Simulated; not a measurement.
# What other settings do to the phonons of LiBe6Si (built on the sites of a database entry of LiCa6Ge)

Aim: a phonon run on LiBe6Si (built on the sites of a database entry of LiCa6Ge) at the usual settings, then tests of other inputs against it.

Program: an electronic-structure code. Level of theory: DFT PBEsol, scalar-relativistic, plane waves, norm-conserving pseudopotentials. Results are calculated unless marked as measured.

Report form: the programs' logs are mostly left out.

The structure was built from a prototype and need not be the compound's stable phase.

## Step 1: The structure

Symmetry: Fm-3m, No. 225, cubic system. The conventional cell has a = 6.691 Å, b = 6.691 Å, c = 6.691 Å, α = 90.00°, β = 90.00°, γ = 90.00°. Nearest to Li lie 12 Be at 2.37 Å. Be has 8 Be at 2.37 Å and 2 Li at 2.37 Å and 2 Si at 2.37 Å nearest. Si has 12 Be at 2.37 Å nearest. Farther neighbours are not listed.

## Step 2: Modes at Γ

The cell comes from relaxations at this level that are not shown. The zone centre comes first: it holds the modes that light can see, as far as symmetry allows. No field response is asked, since the mesh shows no gap.

The input, input.yaml:

```yaml
crystal:
  lattice:
    - [0.0, 3.3456654418, 3.3456654418]
    - [3.3456654418, 0.0, 3.3456654418]
    - [3.3456654418, 3.3456654418, 0.0]
  atoms:
    - { symbol: Li, position: [0.5, 0.5, 0.5] }
    - { symbol: Be, position: [0.5, 0.0, 0.0] }
    - { symbol: Be, position: [0.5, 0.5, 0.0] }
    - { symbol: Be, position: [0.0, 0.5, 0.5] }
    - { symbol: Be, position: [0.0, 0.0, 0.5] }
    - { symbol: Be, position: [0.0, 0.5, 0.0] }
    - { symbol: Be, position: [0.5, 0.0, 0.5] }
    - { symbol: Si, position: [0.0, 0.0, 0.0] }
kpoints:
  mp_grid: { grid: [12, 12, 12] }
hamiltonian:
  xc: pbesol
  pseudopotentials: { kind: nc }
scf:
  occupations: { method: methfessel_paxton, width: 0.2 }
output:
  eigenvalues: true
phonons:
  method: dfpt
```

Launch:

```console
$ dft run input.yaml --threads 8 --pin off --max-ram 14336MiB --backend cpu --events-out ev --progress --plain --runs-dir out
```

Run time: 2.6 min. Hardware: 8 threads of Arm Neoverse V2, shared host; peak memory 8.6 GiB.

Numbers from this step:

| Quantity | Value |
| --- | --- |
| volume per atom | 9.362 Å³ |
| gap on the k-mesh | 0 eV |
| sum-rule residual before enforcement | 3.19e-5 eV/Å² |
| point group | m-3m |
| highest optical mode at the zone centre (no LO-TO term) | 622.5 cm⁻¹ |
| lowest optical zone-centre mode | 235.5 cm⁻¹ |

Patterns of degenerate modes are one choice out of their space. The modes at Γ (shares of kinetic energy by element, %):

```
mode  frequency (cm⁻¹)  symmetry  Li %  Be %  Si %
   1               0.0  acoustic     8    61    32
   2               0.0  acoustic     8    61    32
   3               0.0  acoustic     8    61    32
   4             235.5       T1u    17    38    45
   5             235.5       T1u    17    38    45
   6             235.5       T1u    17    38    45
   7             320.6        Eu     0   100     0
   8             320.6        Eu     0   100     0
   9             382.8       T1u     6    89     5
  10             382.8       T1u     6    89     5
  11             382.8       T1u     6    89     5
  12             390.5       T2u     0   100     0
  13             390.5       T2u     0   100     0
  14             390.5       T2u     0   100     0
  15             455.2       A2u     0   100     0
  16             463.6       T2u     0   100     0
  17             463.6       T2u     0   100     0
  18             463.6       T2u     0   100     0
  19             503.5       T1u     4    78    18
  20             503.5       T1u     4    78    18
  21             503.5       T1u     4    78    18
  22             622.5       T1u    65    35     0
  23             622.5       T1u    65    35     0
  24             622.5       T1u    65    35     0
```

Displacements in mode 5 (235.5 cm⁻¹), the largest set to 1:
```
Li1  0.09 -1.00 -0.17
Be2  0.02 -0.21  0.50
Be3 -0.53 -0.26 -0.05
Be4  0.02 -0.40 -0.60
Be5  0.58 -0.35 -0.05
Be6  0.12 -0.27 -0.10
Be7 -0.07 -0.27  0.00
Si8 -0.07  0.81  0.14
```

Displacements in mode 17 (463.6 cm⁻¹), the largest set to 1:
```
Li1  0.00  0.00  0.00
Be2  0.00  0.08 -0.92
Be3  0.32  0.17  0.00
Be4  0.00 -0.30 -0.96
Be5  0.28  0.05  0.00
Be6 -0.49  0.00  1.00
Be7 -0.11  0.00  0.88
Si8  0.00  0.00  0.00
```

Before it was imposed, the acoustic sum rule was missed by 3.2e-5 eV/Å². Small misses are needed for a sound result but don't prove that mesh and cutoff are converged. The lowest optical mode is real, 236 cm⁻¹.

## Step 3: The dispersion

Stability and thermal properties need the whole zone. Linear response on a 2×2×2 q mesh gives force constants as far as a supercell of that size would.

Changes to input.yaml since step 2:

```diff
@@ -25 +25,8 @@
   method: dfpt
+  qmesh: [2, 2, 2]
+  temperatures: { t_max: 1000, t_step: 50 }
+  qpath:
+    path:
+      - [[0.0, 0.0, 0.0], [0.5, 0.0, 0.5], [0.625, 0.25, 0.625]]
+      - [[0.375, 0.375, 0.75], [0.0, 0.0, 0.0], [0.5, 0.5, 0.5], [0.5, 0.25, 0.75], [0.5, 0.0, 0.5]]
+    npoints: 10
```

Elapsed: 15 min, on 8 threads; peak memory 9.4 GiB; 1.9 h of CPU time.

This step gave:

| Quantity | Value |
| --- | --- |
| sum-rule residual before enforcement | 2.79e-5 eV/Å² |
| lowest frequency on the path | 0 cm⁻¹ |
| highest frequency on the path or at a solved wavevector | 622.5 cm⁻¹ |
| mean frequency | 368.4 cm⁻¹ |
| Debye temperature (second moment) | 723 K |
| logarithmic mean frequency | 342.3 cm⁻¹ |
| lowest mode on the q mesh (acoustic modes at Γ apart) | 158.4 cm⁻¹ |
| zero-point energy per atom | 68.51 meV |
| heat capacity at 300 K | 19.11 J/(mol atoms K) |
| vibrational entropy at 300 K | 15.82 J/(mol atoms K) |

Frequencies (cm⁻¹) solved at each irreducible wavevector; negative means imaginary. Frequencies by wavevector, by row:

| q in reciprocal lattice units | star | mode 1 | mode 2 | mode 3 | mode 4 | mode 22 | mode 23 | mode 24 |
| --- | --- | --- | --- | --- | --- | --- | --- | --- |
| 0 0 0 | 1 | 0 | 0 | 0 | 235.5 | 622.5 | 622.5 | 622.5 |
| 0 0 -0.5 | 4 | 158.4 | 158.4 | 162.8 | 162.8 | 518 | 607.5 | 607.5 |
| 0 -0.5 -0.5 | 3 | 173.4 | 176.4 | 176.4 | 253.7 | 514.8 | 586.9 | 586.9 |

Symmetry leaves 3 wavevectors to solve. The lowest mode among them, the acoustic zeros apart, lies at q = (0, 0, -0.5) and is real, 158 cm⁻¹.

## Step 4: Test: one atom moved

The change under test: one atom moved. Away from rest the second derivatives are not those of a minimum. Against the base run the input also has no q mesh and a cap on SCF iterations.

Changes to input.yaml since step 3:

```diff
@@ -6,3 +6,3 @@
   atoms:
-    - { symbol: Li, position: [0.5, 0.5, 0.5] }
+    - { symbol: Li, position: [0.4880442319, 0.5119557681, 0.5119557681] }
     - { symbol: Be, position: [0.5, 0.0, 0.0] }
@@ -21,2 +21,3 @@
   occupations: { method: methfessel_paxton, width: 0.2 }
+  max_iter: 70
 output:
@@ -25,8 +26 @@
   method: dfpt
-  qmesh: [2, 2, 2]
-  temperatures: { t_max: 1000, t_step: 50 }
-  qpath:
-    path:
-      - [[0.0, 0.0, 0.0], [0.5, 0.0, 0.5], [0.625, 0.25, 0.625]]
-      - [[0.375, 0.375, 0.75], [0.0, 0.0, 0.0], [0.5, 0.5, 0.5], [0.5, 0.25, 0.75], [0.5, 0.0, 0.5]]
-    npoints: 10
```

Run time: 4.7 min. Hardware: 8 threads; peak memory 7 GiB.

The run was cut off at the time limit after its SCF cycle had converged; no result of it is taken.

The program's message: “Warning: RAYON_NUM_THREADS=8 ignor”

The fault put into the input: an atom off its rest position.

## Step 5: Test: listed wavevectors

The change under test: listed wavevectors. Wavevectors can be solved one by one, with no interpolation.

Changes to input.yaml since step 4:

```diff
@@ -6,3 +6,3 @@
   atoms:
-    - { symbol: Li, position: [0.4880442319, 0.5119557681, 0.5119557681] }
+    - { symbol: Li, position: [0.5, 0.5, 0.5] }
     - { symbol: Be, position: [0.5, 0.0, 0.0] }
@@ -21,3 +21,2 @@
   occupations: { method: methfessel_paxton, width: 0.2 }
-  max_iter: 70
 output:
@@ -26 +25,2 @@
   method: dfpt
+  qpoints: [[0.5, 0, 0], [0.5, 0.5, 0], [0.25, 0, 0]]
```

The job ended after 4.7 min (8 threads; peak memory 9.4 GiB).

The run was cut off at the time limit after its SCF cycle had converged; no result of it is taken.

The program's message: “Warning: RAYON_NUM_THREADS=8 ignor”

## Step 6: Results

```
highest optical mode at the zone centre (no LO-TO term), base : 622 cm⁻¹
lowest optical zone-centre mode, base                         : 236 cm⁻¹
```

What this shows: With one atom moved the run was stopped at its time limit after 283 s, which says nothing on the setting. With listed wavevectors the run was stopped at its time limit after 284 s, which says nothing on the setting. With no gap, or one that is small against the smearing, the frequencies hang on the k mesh and the smearing, most of all near Kohn anomalies. The phonon runs are without spin polarisation, although the cell has an odd electron count. A phonon run warned that its eigensolver left some bands unconverged in a pass. The starting cell was built on a prototype and not taken from a measurement, so the phase need not exist. These are harmonic frequencies at zero temperature: anharmonic shifts, linewidths and thermal expansion are left out.

[Logs are printed without paths, hosts, clocks, repeated set-up lines and the standing remarks that a program may print on its own settings, such as how far it seeks lower states.]

[Hosts, paths, dates, database ids (printed as entryN), source tags and the programs' standing remarks are cut or masked in the printed files.]
